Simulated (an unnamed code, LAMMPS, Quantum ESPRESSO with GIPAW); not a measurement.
# Separating shift and quadrupolar coupling in 17O MQMAS of a model aluminosilicate glass

The model is an aluminosilicate glass of 46 atoms, Si5Al4Li14O23, relaxed by DFT; shifts by GIPAW (PBE, against liquid water), field gradients by PAW. The triple-quantum MAS spectrum is simulated at 9.4 T (54.3 MHz, spin 5/2), sheared, with both axes in ppm so that δ_F1 = δ_iso − (10/17) δ_QIS and the centre of gravity δ_F2 = δ_iso + δ_QIS.

```csv
ridge,atoms,δ_F1 (ppm),δ_F2 (ppm)
1,1,100.82,-26.03
2,1,100.39,3.63
3,1,84.75,23.08
4,1,80.09,2.01
5,1,75.66,39.55
6,1,74.07,15.69
7,1,74.04,39.79
8,1,71.35,26.04
9,1,70.15,24.50
10,1,69.54,38.31
11,1,69.10,35.65
12,1,69.05,36.81
13,1,67.83,16.79
14,1,65.71,28.29
15,1,65.40,-3.74
16,1,64.52,29.52
17,1,63.78,-5.57
18,1,63.48,30.63
19,1,56.71,45.82
20,1,47.80,34.18
21,1,40.44,37.97
22,1,37.53,14.59
23,1,36.71,19.83
```

**Question.** Find δ_iso and P_Q for each ridge.

δ_iso = (17 δ_F1 + 10 δ_F2) / 27 and δ_QIS = (17/27)(δ_F2 − δ_F1) = −6000 (P_Q/ν0)² ppm, with P_Q = |C_Q| (1 + η²/3)^½.

```
ridge  δ_iso (ppm)  P_Q (MHz)  surroundings in the model  mean bond (Å)  bridge angle (°)
    1         53.8       6.26           bridging Si-O-Si          1.669               162
    2         64.6       5.47           bridging Si-O-Si          1.679               130
    3         61.9       4.37           bridging Al-O-Si          1.728               124
    4         51.2       4.91           bridging Al-O-Si          1.709               138
    5         62.3       3.34          non-bridging Si-O          1.606                 -
    6         52.4       4.25           bridging Al-O-Si          1.722               137
    7         61.4       3.25           bridging Al-O-Si          1.728               121
    8         54.6       3.74           bridging Al-O-Si          1.737               126
    9         53.2       3.76           bridging Al-O-Si          1.724               125
   10         58.0       3.11          non-bridging Si-O          1.632                 -
   11         56.7       3.22          non-bridging Si-O          1.642                 -
   12         57.1       3.16          non-bridging Si-O          1.647                 -
   13         48.9       3.97           bridging Al-O-Si          1.735               121
   14         51.9       3.40          non-bridging Si-O          1.619                 -
   15         39.8       4.62           bridging Al-O-Si          1.741               157
   16         51.6       3.29          non-bridging Si-O          1.617                 -
   17         38.1       4.63           bridging Al-O-Si          1.708               149
   18         51.3       3.19          non-bridging Si-O          1.620                 -
   19         52.7       1.84          non-bridging Al-O          1.726                 -
   20         42.8       2.05          non-bridging Al-O          1.762                 -
   21         39.5       0.87          non-bridging Al-O          1.738                 -
   22         29.0       2.66           bridging Al-O-Al          1.757               143
   23         30.5       2.28           bridging Al-O-Al          1.783               115
```

The last columns come from the model and can't be read from the spectrum alone. By surroundings the 17O shifts are bridging Si-O-Si: 53.8 to 64.6; non-bridging Si-O: 51.3 to 62.3; bridging Al-O-Si: 38.1 to 61.9; non-bridging Al-O: 39.5 to 52.7; bridging Al-O-Al: 29.0 to 30.5 ppm. Over the 9 sites of class bridging Al-O-Si, δ_iso falls with the mean bridging angle, by 0.51 ppm for each degree (correlation -0.82). The shares of structural units belong to this one small cell, cooled at 20 K/ps, and are not those of a real glass. Non-bridging oxygen on aluminium is rare in real glasses unless modifiers are in large excess, and a fast quench makes more of it. In tests on four oxide crystals this set-up gave field gradients 4 to 9 % above those of a second PAW code at oxygen, and 6 % below at Al in corundum. The response used a single k-point, (¼, ¼, ¼). In tests on three oxide cells of about 25 atoms that left errors of 1 to 3.5 ppm on Si and Al, under 1 ppm on B, Li and H and 5 to 12 ppm on O (r.m.s., against a shifted 2×2×2 mesh); other nuclei were not tested. Spans missed by up to 10 ppm on Si and Al and by tens of ppm on O, so none are given for anions. The reference line of 17O has a scatter of 5.0 ppm.

Measured cost of this study's runs, whether or not they are used above (PBE, Li14Al4Si5O23, 46 atoms), on shared hosts:

| program | run | k-mesh | cutoff | hardware | wall time |
| --- | --- | --- | --- | --- | --- |
| unnamed code | SCF and fields at the nuclei | 2×2×2 | 420 eV | 4 threads of Arm Neoverse V2 | 16 s |

Each time is that of one step. Some steps read the files of earlier runs, which need not all be listed here.

[Logs are printed without paths, hosts, clocks, repeated set-up lines and the standing remarks that a program may print on its own settings, such as how far it seeks lower states.]

[Hosts, paths, dates, database ids (printed as entryN), source tags and the programs' standing remarks are cut or masked in the printed files.]

[Where a shifted k mesh is named, it is that of the shielding runs; field gradients and relaxations by the unnamed code can have run on the unshifted mesh.]

[This study's Quantum ESPRESSO runs used a patched development version (8.0dev).]
